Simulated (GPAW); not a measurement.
# Geometry or basis: what sets the conductance of a C7 chain between two Mo chains, part 3 of 3

Aim: the conductance of a C7 chain between two Mo chains after relaxation, and whether geometry, basis or functional moves it most.

GPAW 26.7.0; GPAW LCAO, PAW setups; relaxation of the junction within the symmetry of its start, lead ends held (the session's first sound run).

So far, transmission at the Fermi level (one spin): step 3 (double-zeta polarised basis, PBE, GPAW) 1.98; step 4 (basis szp(dzp), PBE, GPAW) 1.96; step 5 (basis sz(dzp), PBE, GPAW) 1.94; step 6 (RPBE) 1.98; step 7 (without the relaxation: geometry = "as built", PBE, GPAW) 1.64.

### Step 10. Grid spacing 0.3, SCF mesh 1×1×1, temperature 700

The real-space grid carries density and potential; a coarse one breaks translation symmetry along the lead and scatters electrons that should pass. The SCF mesh sets the Fermi level of the repeated cell. Temperature enters only through the Fermi window.

This step: GPAW LCAO, PAW setups; Landauer transmission from Green's functions with principal layers (ASE), zero bias (GPAW 26.7.0).

File run.py:

```python
import json
import numpy as np
from ase import Atoms
from ase.transport.calculators import TransportCalculator
from gpaw import GPAW, FermiDirac
from gpaw.lcao.tools import get_lcao_hamiltonian
from scipy.linalg import eigh

# The junction with lead layers at both ends, along the third cell vector
device = Atoms(
    ['Mo', 'Mo', 'Mo', 'Mo', 'Mo', 'Mo', 'Mo', 'Mo', 'C', 'C', 'C', 'C', 'C', 'C', 'C', 'Mo', 'Mo', 'Mo', 'Mo', 'Mo', 'Mo', 'Mo', 'Mo'],
    positions=[
        [4.50000, 4.50000, 1.12500],
        [4.50000, 4.50000, 3.37500],
        [4.50000, 4.50000, 5.62500],
        [4.50000, 4.50000, 7.87500],
        [4.50000, 4.50000, 10.12500],
        [4.50000, 4.50000, 12.37500],
        [4.50000, 4.50000, 14.62500],
        [4.50000, 4.50000, 16.66976],
        [4.50000, 4.50000, 18.60087],
        [4.50000, 4.50000, 19.87929],
        [4.50000, 4.50000, 21.17387],
        [4.50000, 4.50000, 22.45366],
        [4.50000, 4.50000, 23.73343],
        [4.50000, 4.50000, 25.02886],
        [4.50000, 4.50000, 26.30787],
        [4.50000, 4.50000, 28.24429],
        [4.50000, 4.50000, 30.29480],
        [4.50000, 4.50000, 32.54480],
        [4.50000, 4.50000, 34.79480],
        [4.50000, 4.50000, 37.04480],
        [4.50000, 4.50000, 39.29480],
        [4.50000, 4.50000, 41.54480],
        [4.50000, 4.50000, 43.79480]],
    cell=[[9.0, 0.0, 0.0], [0.0, 9.0, 0.0], [0.0, 0.0, 44.9198]],
    pbc=True)

# One principal layer of the lead: the first 5 atoms of the device
lead = Atoms(
    ['Mo', 'Mo', 'Mo', 'Mo', 'Mo'],
    positions=[
        [4.50000, 4.50000, 1.12500],
        [4.50000, 4.50000, 3.37500],
        [4.50000, 4.50000, 5.62500],
        [4.50000, 4.50000, 7.87500],
        [4.50000, 4.50000, 10.12500]],
    cell=[[9.0, 0.0, 0.0], [0.0, 9.0, 0.0], [0.0, 0.0, 11.25]],
    pbc=True)

settings = dict(mode='lcao', basis='dzp', xc='PBE', h=0.3,
                occupations=FermiDirac(0.1), maxiter=250,
                mixer=dict(beta=0.1, nmaxold=8, weight=100.0),
                convergence=dict(density=0.0001))
energies = np.arange(-2, 2 + 1e-9, 0.025)
eta = 0.0001
n1, n2 = 1, 1
# k and -k transmit alike, so half of the mesh across the current serves
mesh = [(i, j) for i in range(n1) for j in range(n2) if (i, j) <= (-i % n1, -j % n2)]
weights = np.array([1 if (i, j) == (-i % n1, -j % n2) else 2 for i, j in mesh]) / (n1 * n2)


def ground_state(atoms, size, txt):
    atoms.calc = GPAW(kpts={'size': size, 'gamma': True}, symmetry={'tolerance': 1e-3}, txt=txt, **settings)
    atoms.get_potential_energy()
    return atoms.calc.get_fermi_level()


def blocks(atoms, fermi, points, nz, cells):
    """H - E_F S and S between cell 0 and the cells above it, at each point across the current."""
    kz = np.arange(nz) / nz
    calc = atoms.calc.fixed_density(kpts=[(*k, z) for k in points for z in kz], symmetry='off', txt=None)
    H, S = get_lcao_hamiltonian(calc)
    H = (H - fermi * S).reshape(len(H), len(points), nz, *S.shape[1:])
    S = S.reshape(H.shape[1:])
    phases = [np.exp(-2j * np.pi * kz * R) / nz for R in cells]
    return [(np.einsum('skzij,z->ksij', H, p), np.einsum('kzij,z->kij', S, p)) for p in phases]


def pair(a, b):
    return np.block([[a, b], [b.T.conj(), a]])


def count_channels(h, s, cells, nk=240):
    """Half the number of times that the lead's bands cross each energy, unfolded to its shortest repeat."""
    b = len(h) // cells
    bands = []
    for k in (np.arange(nk + 1) + 0.5) / nk:
        hk, sk = h[:b, :b].copy(), s[:b, :b].copy()
        for R in range(1, cells):
            phase, block = np.exp(2j * np.pi * k * R), slice(R * b, (R + 1) * b)
            hk += h[:b, block] * phase + (h[:b, block] * phase).T.conj()
            sk += s[:b, block] * phase + (s[:b, block] * phase).T.conj()
        w, u = eigh(sk)
        x = u[:, w > 1e-5] / w[w > 1e-5]**0.5  # drop near-dependent combinations
        bands.append(np.r_[eigh(x.T.conj() @ hk @ x, eigvals_only=True), [1e9] * (w <= 1e-5).sum()])
    below = np.array(bands)[:, :, None] < energies
    return (below[1:] != below[:-1]).sum((0, 1)) / 2


fermi_lead = ground_state(lead, (1, 1, 10), 'lead.txt')
fermi_device = ground_state(device, (1, 1, 1), 'device.txt')
T, channels, eigen, tail, misfit, shifts = [], [], [], 0.0, 0.0, []
for first in range(0, len(mesh), 210):
    points = [(i / n1, j / n2) for i, j in mesh[first:first + 210]]
    (H0k, S0k), (H1k, S1k), (H2k, _) = blocks(lead, fermi_lead, points, 5, range(3))
    [(Hk, Sk)] = blocks(device, fermi_device, points, 2, [0])
    tail = max(tail, abs(H2k).max())
    for H0, S0, H1, S1, H, S in zip(H0k, S0k, H1k, S1k, Hk, Sk):
        n = len(S0)
        # Shift the lead onto the potential of the device's first layer
        shift = ((H[:, 0, 0] - H0[:, 0, 0]) / S0[0, 0]).real.mean()
        shifts.append(shift)
        misfit = max(misfit, abs(H[:, :n, :n] - H0 - shift * S0).max())
        Tk, Ck, Ek = [], [], []
        for s in range(len(H)):
            t = s % len(H0)  # a lead without moments serves both spins
            h1, s1 = pair(H0[t] + shift * S0, H1[t] + shift * S1), pair(S0, S1)
            leads = dict(h1=h1, s1=s1, energies=energies, eta=eta, eta1=eta, eta2=eta)
            calc = TransportCalculator(h=H[s], s=S, eigenchannels=3, **leads)
            Tk.append(calc.get_transmission())
            Ek.append(np.sort(calc.eigenchannels_ne, axis=0)[::-1])
            Ck.append(count_channels(h1, s1, 10))
        T.append(Tk)
        channels.append(Ck)
        eigen.append(Ek)
T, channels = np.array(T), np.array(channels)
mean, open_channels = np.einsum('kse,k->se', T, weights), np.einsum('kse,k->se', channels, weights)

print(f'basis functions: device {len(S)}, principal layer {n}')
print(f'Fermi level: lead {fermi_lead:.4f} eV, device {fermi_device:.4f} eV; lead shifted by {np.mean(shifts):.4f} eV')
print(f'largest coupling past the next layer {tail:.2e} eV, largest misfit of the first layer {misfit:.3f} eV')
print('  E-E_F (eV)   ' + 'T (one spin)  channels')
for e, t, c in zip(energies, mean.T, open_channels.T):
    print(f'{e:10.3f}  ', *[f'{x:11.4e}' for x in t], *[f'{x:9.4f}' for x in c])

kT = 8.617333e-5 * 700
fine = np.linspace(energies[0], energies[-1], 4001)
both = np.exp(np.interp(fine, energies, np.log(np.maximum(mean.sum(0) * 2 / len(mean), 1e-30))))
fermi = lambda mu: 1 / (1 + np.exp(np.clip((fine - mu) / kT, -200, 200)))
slope = fermi(0) * (1 - fermi(0)) / kT
G = np.trapezoid(both * slope, fine) / 2
seebeck = -np.trapezoid(both * slope * fine, fine) / (2 * G * 700) * 1e6
print(f'conductance at 700 K: {G:.5g} G0 a cell; thermopower {seebeck:.4g} uV/K')
bias = [0.1, 0.2, 0.5, 1.0, 1.5, 2.0]
current = [38.74 * np.trapezoid(both * (fermi(V / 2) - fermi(-V / 2)), fine) for V in bias]
for V, I in zip(bias, current):
    print(f'current from the zero-bias T(E) at {V} V: {I:.5g} uA')
zero = abs(energies).argmin()
json.dump(dict(energies=energies.tolist(), T=mean.tolist(), channels=open_channels.tolist(), G=G, seebeck=seebeck,
               bias=bias, current=current, tail=tail, misfit=misfit, shift=np.mean(shifts), n_device=len(S), n_lead=n,
               fermi=[fermi_lead, fermi_device], energy=device.get_potential_energy(),
               moments=device.get_magnetic_moments().tolist(), mesh=mesh, weights=weights.tolist(),
               T_k=T[:, :, zero].tolist(), eigen=np.array(eigen[0]).tolist()), open('result.json', 'w'))
```

Started as:

```bash
$ OMP_NUM_THREADS=1 OPENBLAS_NUM_THREADS=1 python run.py
```

Log:

```text
basis functions: device 555, principal layer 145
Fermi level: lead -2.7425 eV, device -3.0662 eV; lead shifted by 0.0148 eV
largest coupling past the next layer 2.80e-05 eV, largest misfit of the first layer 0.143 eV
  E-E_F (eV)   T (one spin)  [channel counts left out]
    -2.000    1.9674e+00
    -1.975    1.9143e+00
    -1.950    1.8378e+00
    -1.925    1.7434e+00
    -1.900    1.6374e+00
    -1.875    1.5257e+00
    -1.850    1.4133e+00
    -1.825    1.3041e+00
    -1.800    1.2006e+00
    -1.775    1.1046e+00
    -1.750    1.0166e+00
    -1.725    9.3693e-01
    -1.700    8.6459e-01
    -1.675    8.1479e-01
    -1.650    7.4880e-01
    -1.625    6.9843e-01
[...]
1.825    4.9117e-01
     1.850    4.1522e-01
     1.875    3.3139e-01
     1.900    2.4691e-01
     1.925    1.6973e-01
     1.950    1.0586e-01
     1.975    5.7333e-02
     2.000    1.9764e-02
conductance at 700 K: 1.8899 G0 a cell; thermopower -5.619 uV/K
current from the zero-bias T(E) at 0.1 V: 14.6 uA
current from the zero-bias T(E) at 0.2 V: 28.951 uA
current from the zero-bias T(E) at 0.5 V: 68.501 uA
current from the zero-bias T(E) at 1.0 V: 118.25 uA
current from the zero-bias T(E) at 1.5 V: 151.72 uA
current from the zero-bias T(E) at 2.0 V: 176.51 uA
```

Run time: 2.8 min. Hardware: 1 thread of Arm Neoverse V2, shared host; peak memory 0.85 GiB.

The run finished with changed settings (h = 0.3, scf_mesh = [1, 1, 1] and temperature = 700); it serves as a test.

Side by side:

| quantity | this run | sound run | difference |
| --- | --- | --- | --- |
| conductance (G₀) | 1.8899 | 1.9652 | -0.0753 |
| largest coupling past the next principal layer (eV) | 2.801e-5 | 2.799e-5 | 1.6e-8 |
| largest misfit of the first principal layer (eV) | 0.14308 | 0.16099 | -0.0179 |
| shift that aligns the lead (eV) | 0.014824 | -0.024593 | 0.0394 |
| transmission at the Fermi level (one spin) | 1.9766 | 1.9833 | -0.00664 |

One result that differs is the shift that aligns the lead, 0.0148 eV against -0.0246 eV.

### Step 11. What came out

```json
{
 "conductance": "1.97 G₀",
 "transmission at the Fermi level, mean of the spins": "1.98"
}
```

**Reading.** In the dzp basis the junction conducts 1.97 G₀ at 300 K, with T = 1.98 a spin at the Fermi level; the sz basis reaches that conductance within 10 %. Relaxation moved atoms by up to 0.21 Å and took the conductance from 1.64 to 1.97 G₀, as a ratio a larger change than the step from dzp to the minimal basis. At the Fermi level two eigenchannels carry the current (0.99 and 0.99). Measured against the first run (dzp), the nearest curve is that of dzp-RPBE (r.m.s. 0.0098) and the farthest that of asbuilt (0.82). Over the compared runs wall time goes from 134 s (sz) to 424 s (asbuilt), on a shared host. The leads kept an estimated spacing and the cell its length, so the junction may be under some tension or compression. The geometry comes from the orbital basis, which tends to overbind, and kept the symmetry of the start, so a structure of lower symmetry may lie lower. The run had no spin polarisation, so a magnetic state, which chains and small molecules with open shells often have, wasn't tested. An evenly spaced straight chain is an idealisation: free chains tend to dimerise, zigzag or, where a band edge lies near the Fermi level, turn magnetic. The currents use the zero-bias T(E) throughout, which holds only while the bias is small against the distance to the nearest feature. The thermopower isn't quoted: it samples T(E) farther from the Fermi level than the conductance does, and the energy grid wasn't tested for it.

[Logs are printed without paths, hosts, clocks, repeated set-up lines and the standing remarks that a program may print on its own settings, such as how far it seeks lower states.]

[Hosts, paths, dates, database ids (printed as entryN), source tags and the programs' standing remarks are cut or masked in the printed files.]
